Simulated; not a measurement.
# A ladder of settings on wurtzite SiC, size series (36 atoms), part 3 of 3

One fixed geometry of wurtzite SiC, size series (36 atoms) is solved on a ladder of settings. A setting counts as converged where the r.m.s. difference of forces stays under 1 % of the r.m.s. force.

Kohn-Sham DFT, PBE, PAW (set soft_2), plane waves.

The cell: 18 Si and 18 C. The cell is under 6 Å thick along one periodic direction.

So far. Step 8 (Accuracy high): Forces differ from the reference by 0.005 meV/Å r.m.s., 0.0038 % of their size, well within a tolerance of 1 %. Step 9 (Another try, on a changed input): The fault in the input: a hybrid on a k-mesh with support functions (hamiltonian.xc = "hse06", kpoints.mp_grid.grid = [2, 1, 1] and support_functions.accuracy = "low"). The fix is to run the hybrid at Γ alone.

## 11. What the reference run shows (continued)

Electrostatic potential energy in the ac plane at fractional y = 0.222, with atoms of C and Si within 0.2 Å of it. With pseudopotentials it is smooth inside the atoms' cores, unlike the true potential.

Values in eV, 8 rows by 16 columns, each cell a mean:
```
  8  10  10   8   2   6  10  10   9   3   4   9  10  10   6   2
 11  11  11  11  10  11  11  11  11  10  10  11  10  11  11  10
  7  -6  -4   8   9   9  -1  -7   5   9   9   3  -8   0   9   9
 -6 -44 -41  -2   9   3 -33 -47 -15   8   7 -19 -49 -29   5   9
 -2 -35 -32   1  11   5 -25 -38  -9   9   9 -13 -39 -21   7  10
  9  -1   0  10  12  10   3  -3   7  11  11   6  -3   4  11  12
  5 -37 -32   6   9   8 -21 -42  -2   9   9  -6 -44 -16   9   9
  4 -24 -20   4   0   4 -12 -28   0   2   2  -2 -30  -8   4   0
```
Columns run along a (9.2 Å; values clipped at the 3rd and 97th percentile), rows up along c (5.0 Å). Atoms in or near the plane, at fractional coordinates: C at (0.11, 0.12), Si at (0.11, 0.50), C at (0.44, 0.12), Si at (0.44, 0.50), C at (0.78, 0.12), Si at (0.78, 0.50).

Mean Löwdin charges: C -1.02, Si +1.10 e (they miss 1.0 % of the electrons, so they add up to more than the cell's charge). Mean Bader charges: C -2.81, Si +2.81 e. The largest share in the top eV of filled states is C p (87 % of the projected weight), and in the lowest eV of empty states Si p (64 % of the projected weight).

## 12. Local order

Bonds and neighbours are counted at the geometry of the runs.

Density 3.22 g/cm³, 10.34 Å³ an atom.

g(r), total and by pair (bins of 0.2 Å):

```
r (Å)  total    C-C  C-Si  Si-Si
 1.80   4.68   0.00  9.35   0.00
 2.00   0.00   0.00  0.00   0.00
 2.20   0.00   0.00  0.00   0.00
 2.40   0.00   0.00  0.00   0.00
 2.60   0.00   0.00  0.00   0.00
 2.80   0.00   0.00  0.00   0.00
 3.00   5.20  10.45  0.00  10.45
 3.20   0.41   0.00  0.81   0.00
 3.40   0.00   0.00  0.00   0.00
 3.60   2.82   0.00  5.65   0.00
 3.80   0.00   0.00  0.00   0.00
 4.00   0.00   0.00  0.00   0.00
 4.20   0.00   0.00  0.00   0.00
 4.40   2.55   2.58  2.52   2.58
 4.60   0.00   0.00  0.00   0.00
 4.80   1.65   0.00  3.29   0.00
 5.00   0.33   0.65  0.00   0.65
 5.20   0.00   0.00  0.00   0.00
 5.40   2.61   5.20  0.00   5.20
 5.60   1.15   0.00  2.30   0.00
 5.80   0.00   0.00  0.00   0.00
 6.00   1.75   2.81  0.69   2.81
 6.20   1.29   1.29  1.29   1.29
 6.40   1.79   0.00  3.59   0.00
 6.60   0.28   0.00  0.56   0.00
 6.80   1.04   2.09  0.00   2.09
 7.00   0.60   0.00  1.20   0.00
 7.20   0.24   0.00  0.49   0.00
```

Bonds by pair of elements; cutoffs follow the first minimum of g(r), held within bounds set by covalent radii, and pairs that aren't listed don't count as bonded:

```
pair A-B  cutoff (Å)  bonds  mean length (Å)  spread (Å)  shortest (Å)  B about A  A about B
    C-Si        2.27     72             1.89       0.004          1.89          4          4
```

How many atoms have how many bonded neighbours:

```
element  mean   4
      C     4  18
     Si     4  18
```

Bond angles, per cent of each kind in bins of 5°:

```
angle (°)  Si-C-Si  C-Si-C
  105–110    100.0   100.0
```

Bond angles (no mean is given where the spread exceeds 20°):

```
  angle  count  mean (°)  spread (°)
Si-C-Si    108       110         0.1
 C-Si-C    108       110         0.1
```

Rings of the network by King's shortest-path rule, up to 12 atoms, one path for each pair of neighbours; H, halogens, alkali and alkaline-earth atoms are left out, and the last column divides by all other atoms, bonded or not:

```
ring size (atoms)  rings  per network atom
                6     71              1.97
```

Counting bonds as in the table, all C atoms have 4 and all Si atoms have 4 bonded neighbours. The Si-C-Si angle averages 110° with a spread of 0.1°. All rings counted have 6 atoms.

A closer look about C30, picked at random: 18 atoms, nearest first, numbered in the order of the input, with positions taken from that point.

```
atom      x      y      z  distance (Å)  bonds  Löwdin charge (e)     Fx     Fy  Fz (eV/Å)
 C30   0.00   0.00   0.00          0.00      4              -1.02  0.000  0.000     -0.234
Si33  -1.54   0.89  -0.63          1.88      4               1.10  0.000  0.000      0.234
 Si9   1.54   0.89  -0.63          1.88      4               1.10  0.000  0.000      0.234
Si29   0.00  -1.78  -0.63          1.88      4               1.10  0.000  0.000      0.234
Si31   0.00   0.00   1.89          1.89      4               1.10  0.000  0.000      0.234
 C10   1.54   2.66   0.00          3.08      4              -1.02  0.000  0.000     -0.234
 C34  -1.54   2.66   0.00          3.08      4              -1.02  0.000  0.000     -0.234
  C6   3.08   0.00   0.00          3.08      4              -1.02  0.000  0.000     -0.234
 C14  -1.54  -2.66   0.00          3.08      4              -1.02  0.000  0.000     -0.234
 C26   1.54  -2.66   0.00          3.08      4              -1.02  0.000  0.000     -0.234
 C18  -3.08   0.00   0.00          3.08      4              -1.02  0.000  0.000     -0.234
 C36  -1.54   0.89  -2.52          3.09      4              -1.02  0.000  0.000     -0.234
 C36  -1.54   0.89   2.52          3.09      4              -1.02  0.000  0.000     -0.234
 C12   1.54   0.89  -2.52          3.09      4              -1.02  0.000  0.000     -0.234
 C12   1.54   0.89   2.52          3.09      4              -1.02  0.000  0.000     -0.234
 C32   0.00  -1.78  -2.52          3.09      4              -1.02  0.000  0.000     -0.234
 C32   0.00  -1.78   2.52          3.09      4              -1.02  0.000  0.000     -0.234
Si31   0.00   0.00  -3.16          3.16      4               1.10  0.000  0.000      0.234
```

The column of bonds counts only the pairs C-Si within 2.27 Å; other neighbours, such as metal atoms beside each other in a compound, aren't counted, and periodic images can show an atom twice.

## 13. Summary of results

```
free energy per atom                             : -443.4490 eV/atom
density                                          : 3.219 g/cm³
pressure                                         : 4.23 GPa
r.m.s. force component                           : 0.1353 eV/Å
gap (highest filled to lowest empty level) : 2.178 eV
wall time of the 7 DFT runs                      : 2.6 min
```

Tightening the reference moves its forces by 0.0038 % with the preset high at the same cutoff, within the tolerance. No finished run tests a higher cutoff or a denser k-mesh on its own, so convergence there is open. Of the other numerical variants, support functions medium (0.34 %), cutoff 300 eV (0.58 %) and cutoff 350 eV (1.00 %) stay within 1 % of the reference; Γ point alone (180 %) lies over 1 %. The change to dispersion D3(BJ) moves the forces by 0.36 meV/Å r.m.s. (0.27 %). Differences between support functions and plane waves include what basis error the plane-wave run still has.

The highest filled and lowest empty levels differ by 2.18 eV on the run's k-points; the mesh holds the band edges only if they fold onto it, so the gap at this level can be narrower or closed, while semilocal functionals tend to narrow gaps against experiment. Counting bonds as in the table, all C atoms have 4 and all Si atoms have 4 bonded neighbours.

What to keep in mind: The geometry was built by rule and isn't relaxed at this level: its force components are 0.14 eV/Å r.m.s. The pressure of 4.2 GPa says that the cell would expand at this level of theory.

Measured cost of this study's runs, whether or not they are used above (SiC, 36 atoms), all on 4 threads of Arm Neoverse V1, shared host:

| run | level | k-mesh | cutoff | runs | wall time |
| --- | --- | --- | --- | --- | --- |
| SCF and DOS | PBE | 1×1×2 | 420 eV | 2 | 2.5 to 95 s each |
| SCF and DOS (altered settings) | PBE | 1×1×2 | 300 eV | 1 | 1.5 s |
| SCF and DOS (altered settings) | PBE | 1×1×1 | 420 eV | 1 | 1.4 s |
| SCF and DOS | PBE | 1×1×2 | 350 eV | 1 | 1.8 s |
| SCF | PBE, medium-accuracy support functions | 1×1×2 | 420 eV | 1 | 49 s |
| SCF and DOS | PBE+D3(BJ) | 1×1×2 | 420 eV | 1 | 2.2 s |

[Logs are printed without paths, hosts, clocks, repeated set-up lines and the standing remarks that a program may print on its own settings, such as how far it seeks lower states.]

[Hosts, paths, dates, database ids (printed as entryN), source tags and the programs' standing remarks are cut or masked in the printed files.]
